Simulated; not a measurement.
# The stack of germanene under 1T-BiSCl, shifted by a third of the diagonal between two gates, part 3 of 3

How do the bands of the stack of germanene under 1T-BiSCl, shifted by a third of the diagonal follow a displacement field between two gates?

Plane-wave DFT, r2SCAN-D4, built-in PAW.

So far, gap along the path (eV): step 6 (gated layer, displacement field 3.62 V/nm) 0.0382.

### 8. Gated layer, displacement field 5.43 V/nm

The input, input.yaml:

```yaml
crystal:
  lattice:
    - [3.9985697754, 0.0, 0.0]
    - [-1.9992848877, 3.4628630043, 0.0]
    - [0.0, 0.0, 43.5006694906]
  atoms:
    - { symbol: Ge, position: [0.6666666667, 0.3333333333, 0.419533773] }
    - { symbol: Ge, position: [0.3333333333, 0.6666666667, 0.4338786343] }
    - { symbol: Cl, position: [0.0, 0.0, 0.5066565352] }
    - { symbol: Bi, position: [0.3333333333, 0.6666666667, 0.5475911159] }
    - { symbol: S, position: [0.6666666667, 0.3333333333, 0.580466227] }
  periodic: [true, true, false]
  symmetry: { detect: true }
kpoints:
  mp_grid: { grid: [42, 42, 1] }
  band_path:
    path: [[0, 0, 0], [0.5, 0, 0], [0.33333333, 0.33333333, 0], [0, 0, 0]]
    npoints: 16
hamiltonian:
  xc: r2scan
  dispersion: d4
scf:
  occupations: { method: fermi_dirac, width: 0.02585 }
  convergence: { dr2_threshold: 1.0e-10 }
output:
  forces: true
  eigenvalues: true
  dos: { projected: true, e_range: [-3, 3], de: 0.01 }
  write_potential: true
  write_density: true
  volumetric_format: npy
  elf: true
external_charges:
  - { charge: 0, barrier: 10, axis: 3, height: 27.751, sigma: 0.25 }
  - { charge: -0.041539, axis: 3, height: 29.251, sigma: 0.33 }
  - { charge: 0, barrier: 10, axis: 3, height: 15.75, sigma: 0.25 }
  - { charge: 0.041539, axis: 3, height: 14.25, sigma: 0.33 }
```

Launch:

```sh
$ dft run input.yaml --threads 4 --pin off --max-ram 12288MiB --backend cpu --events-out ev --progress --plain --runs-dir out
```

Numbers of over 12 decimals in the logs are rounded to 6 here.

What it wrote:

```text
[...]
Crystal: 5 atoms, lattice volume = 602.332 Å³
Basis set: ecut = 500 eV, 15453 PW (Γ), exchange–correlation on 120×120×1280 points (64 copies of the dense FFT grid, shifted against one another)
Bands: 34, of which v1, the nominal top of the filled ones, is band 28 counted from 1 (27 counted from 0)
Symmetry: 6 space group operations
[...]
k-points: 169 of 1764 (time reversal used)
[...]
--- Band table (eV; the first three rows and the last of 169) ---
  k-point 0: bands = [... 24 lower, -7.6686, -6.8379, -5.3540, -5.3540, -4.4448, -3.8180, -2.9669, -2.9669, ... 2 higher]
  k-point 1: bands = [... 24 lower, -7.6722, -6.8179, -5.4632, -5.3690, -4.4164, -3.7117, -2.9732, -2.9572, ... 2 higher]
  k-point 2: bands = [... 24 lower, -7.6826, -6.7693, -5.7215, -5.4129, -4.3396, -3.4585, -2.9888, -2.9286, ... 2 higher]
  k-point 168: bands = [... 24 lower, -8.3764, -7.9823, -6.9981, -4.7077, -4.6504, -2.4763, -1.9322, -1.5184, ... 2 higher]
[key lines of the parts left out:]
SCF converged after 15 iterations
Free energy (F): -23007.550709 eV
Fermi energy:    -4.679130 eV
```

Elapsed: 5.3 min, on 4 threads of Arm Neoverse V2, shared host; peak memory 4.1 GiB; 21 min of CPU time.

The gap, the smaller of path and mesh, is 0.057 eV.

### 9. The series together

This step: plane-wave DFT, r2SCAN-D4, built-in PAW; response to a displacement field between two gates.

The potential behind each gate is read from every run and counted from the uncharged case.

Numbers from this step:

```
electrostatic distance between the gates : 6.744 Å
geometric distance between the gates     : 15.00 Å
```

Electron's potential behind the upper gate less behind the lower, less the value without field. Table of step of the electron's potential energy between the gates by displacement field D/eps0:

| displacement field D/eps0 (V/nm) | step of the electron's potential energy between the gates (eV) |
| --- | --- |
| -3.62 | -2.37 |
| -1.81 | -1.19 |
| 0.00 | 0 |
| 1.81 | 1.20 |
| 3.62 | 2.45 |
| 5.43 | 3.75 |

The smaller of the gaps on the path and on the k-mesh, counted as 0 under 0.03 eV. The gap by displacement field D/eps0:

| displacement field D/eps0 (V/nm) | gap (eV) |
| --- | --- |
| -3.62 | 0 |
| -1.81 | 0 |
| 0.00 | 0 |
| 1.81 | 0 |
| 3.62 | 0.0382 |
| 5.43 | 0.0573 |

By hand: 5.43 V/nm over the 15.00 Å between the sheets would give 8.14 V in vacuum; the run has 3.75 V, as over 6.91 Å.

### 10. The same run with other settings

This step: plane-wave DFT, r2SCAN-D4, built-in PAW.

A run with a changed input: it repeats the earlier run at 1.81 V/nm with kpoints.mp_grid.grid from [42, 42, 1] to [28, 28, 1] and crystal.symmetry from detect: true to detect: false.

Edit input.yaml of step 8 so:

```diff
@@ -12,5 +12,5 @@
   periodic: [true, true, false]
-  symmetry: { detect: true }
+  symmetry: { detect: false }
 kpoints:
-  mp_grid: { grid: [42, 42, 1] }
+  mp_grid: { grid: [28, 28, 1] }
   band_path:
@@ -27,3 +27,2 @@
   eigenvalues: true
-  dos: { projected: true, e_range: [-3, 3], de: 0.01 }
   write_potential: true
@@ -31,7 +30,6 @@
   volumetric_format: npy
-  elf: true
 external_charges:
   - { charge: 0, barrier: 10, axis: 3, height: 27.751, sigma: 0.25 }
-  - { charge: -0.041539, axis: 3, height: 29.251, sigma: 0.33 }
+  - { charge: -0.013846, axis: 3, height: 29.251, sigma: 0.33 }
   - { charge: 0, barrier: 10, axis: 3, height: 15.75, sigma: 0.25 }
-  - { charge: 0.041539, axis: 3, height: 14.25, sigma: 0.33 }
+  - { charge: 0.013846, axis: 3, height: 14.25, sigma: 0.33 }
```

What it wrote:

```text
[...]
Crystal: 5 atoms, lattice volume = 602.332 Å³
Basis set: ecut = 500 eV, 15453 PW (Γ), exchange–correlation on 120×120×1280 points (64 copies of the dense FFT grid, shifted against one another)
Bands: 34, of which v1, the nominal top of the filled ones, is band 28 counted from 1 (27 counted from 0)
Symmetry: 1 space group operations
k-points: 394 of 784 (time reversal used)
[...]
SCF iter   1: F=—  HF=-23007.676394 eV  |F-HF|=—  |Δ(HF+E_count)|=         —  Δρ=3.15e-3  dr2=5.75e-1  dr2_τ=1.62e-2  ethr=1.77e-3  ⟨swp⟩=19.4  Hψ=113590  notcnv=0  defer=52
[...]
SCF iter  14: F=-23007.616371 eV  HF=-23007.616371 eV  |F-HF|=5.02e-10  |Δ(HF+E_count)|=  4.18e-10  Δρ=3.07e-8  dr2=6.76e-12  dr2_τ=2.55e-13  ethr=1.00e-12  ⟨swp⟩=9.2  Hψ=87411  notcnv=0
SCF 1 converged in 14 iterations: F = -23007.616371 eV  dr2 = 6.76e-12
[...]
SCF converged after 14 iterations
Free energy (F): -23007.616371 eV
[...]
Internal energy: -23007.615893 eV  (E = F + TS)
E sigma→0 (E₀):  -23007.616132 eV
Entropy (-TS):   -0.000478 eV (-0.096 meV/atom)
Fermi energy:    -4.517635 eV
[...]
--- Forces (eV/Å), atoms and charges each counted from 1 ---
  atom   1  Ge    -0.00000001     0.00000000     0.15344789
  atom   2  Ge     0.00000000    -0.00000000     0.06119291
  atom   3  Cl    -0.00000000     0.00000000    -0.02137609
  atom   4  Bi    -0.00000000    -0.00000001     0.01801384
  atom   5  S     -0.00000000     0.00000000    -0.08763242
  external charge   1     0.00000000     0.00000000     0.09303767
  external charge   2     0.00000000     0.00000000    -0.00125339
  external charge   3     0.00000000     0.00000000    -0.21668775
  external charge   4     0.00000000     0.00000000     0.00124980
  max |Σ_I F_I| component, the external charges' with the atoms': 7.54e-6 eV/Å
--- Band table (eV; the first three rows and the last of 394) ---
  k-point 0: bands = [... 24 lower, -7.7569, -6.9873, -5.0794, -5.0794, -4.5364, -3.5421, -3.0775, -3.0775, ... 2 higher]
  k-point 1: bands = [... 24 lower, -7.7475, -6.9419, -5.3066, -5.1129, -4.4764, -3.3210, -3.0889, -3.0558, ... 2 higher]
  k-point 2: bands = [... 24 lower, -7.7648, -6.8541, -5.7583, -5.2078, -4.3227, -3.1231, -2.9933, -2.8687, ... 2 higher]
  k-point 393: bands = [... 24 lower, -8.1874, -7.5249, -6.7384, -5.5930, -3.8195, -3.3400, -2.5987, -2.0310, ... 2 higher]
```

Run time: 12 min. Hardware: 4 threads; peak memory 7.2 GiB.

| quantity | this run | earlier run | difference |
| --- | --- | --- | --- |
| potential beyond the upper barrier and gate, less the barrier, from the Fermi level (eV) | 5.140 | 5.141 | -3.6e-4 |

Nothing in the table moves by 0.01 in its unit.

The change did no harm here.

### 11. The same run with other settings

An input spoilt on purpose, to show how the run answers: it repeats the earlier run at 1.81 V/nm with crystal.lattice to [[7.55620167, 0.0, -0.0], [-3.77810083, 6.5438626, 0.0], [0.0, 0.0, 82.2043505]], and scf.max_iter set to 75.

The cell differs from the one that the last finished run ended in (a 3.999 → 7.556 Å, b 3.999 → 7.556 Å, c 43.501 → 82.204 Å).

Edit input.yaml of step 10 so:

```diff
@@ -2,5 +2,5 @@
   lattice:
-    - [3.9985697754, 0.0, 0.0]
-    - [-1.9992848877, 3.4628630043, 0.0]
-    - [0.0, 0.0, 43.5006694906]
+    - [7.55620167, 0.0, 0.0]
+    - [-3.77810083, 6.5438626, 0.0]
+    - [0.0, 0.0, 82.2043505]
   atoms:
@@ -12,5 +12,5 @@
   periodic: [true, true, false]
-  symmetry: { detect: false }
+  symmetry: { detect: true }
 kpoints:
-  mp_grid: { grid: [28, 28, 1] }
+  mp_grid: { grid: [42, 42, 1] }
   band_path:
@@ -24,2 +24,3 @@
   convergence: { dr2_threshold: 1.0e-10 }
+  max_iter: 75
 output:
```

What it wrote:

```text
Engine: dft, aarch64-unknown-linux-gnu
Pseudopotentials: kind: paw
Pseudopotential: Ge, paw, valence charge 14, recommended cutoff 500 eV (meta_gga), Ge.paw
Pseudopotential: Cl, paw, valence charge 7, recommended cutoff 500 eV (meta_gga), Cl.paw
Pseudopotential: Bi, paw, valence charge 15, recommended cutoff 500 eV (meta_gga), Bi.paw
Pseudopotential: S, paw, valence charge 6, recommended cutoff 500 eV (meta_gga), S.paw
Functional definition: r2SCAN
  parameter k0 = 0.174
  parameter k1 = 0.065
  parameter a1 = 4.9479
  exchange = r2scan_x(k0 = k0, k1 = k1, a1 = a1)
  correlation = r2scan_c
name one with --spill-dir DIR, on a local disk that has 7.32 GiB free on top of a fifth of its size, which is kept free (a 1 TiB disk: 212.12 GiB free)
with nothing else changed it takes a maximum of at least 13.38 GiB, with nothing to spare, and 14.71 GiB leaves up to a tenth: --max-ram 14.71GiB where that set the maximum, else more of the term that did, and with no share typed, where 14.71 GiB is over 0.88 of the host's memory or its container's limit, a share of 0.88 or more that holds the maximum too (--max-ram-frac F), where one does; The budget is ten eleventh [...]
```

Wall time 12 s (4 threads); peak memory 1.4 GiB.

The program refused the input before any cycle.

The fault put into the input: a lattice typed in bohr.

### 12. What came out

* gap with uncharged gates: none
* electrostatic distance between the gates: 6.74 Å
* geometric distance between the gates: 15.0 Å
* gap at 5.43 V/nm: 0.0573 eV

In words: The field opens a gap, 0.06 eV at 5.4 V/nm. The layers screen the field: the voltage is that of a vacuum gap 8.3 Å narrower than the real distance. The gates are charged sheets behind model barriers, not atoms. Gaps are the smaller of those on the path and on the mesh; band edges between these points would make them smaller still. Spin-orbit coupling is left out, which matters for the bands of elements this heavy.

[Logs are printed without paths, hosts, clocks, repeated set-up lines and the standing remarks that a program may print on its own settings, such as how far it seeks lower states.]

[Hosts, paths, dates, database ids (printed as entryN), source tags and the programs' standing remarks are cut or masked in the printed files.]

[Maps of the electrostatic potential energy from the program leave out the sawtooth potential of an applied field or a dipole correction, so their vacuum need not be flat; planar profiles and work functions include it.]
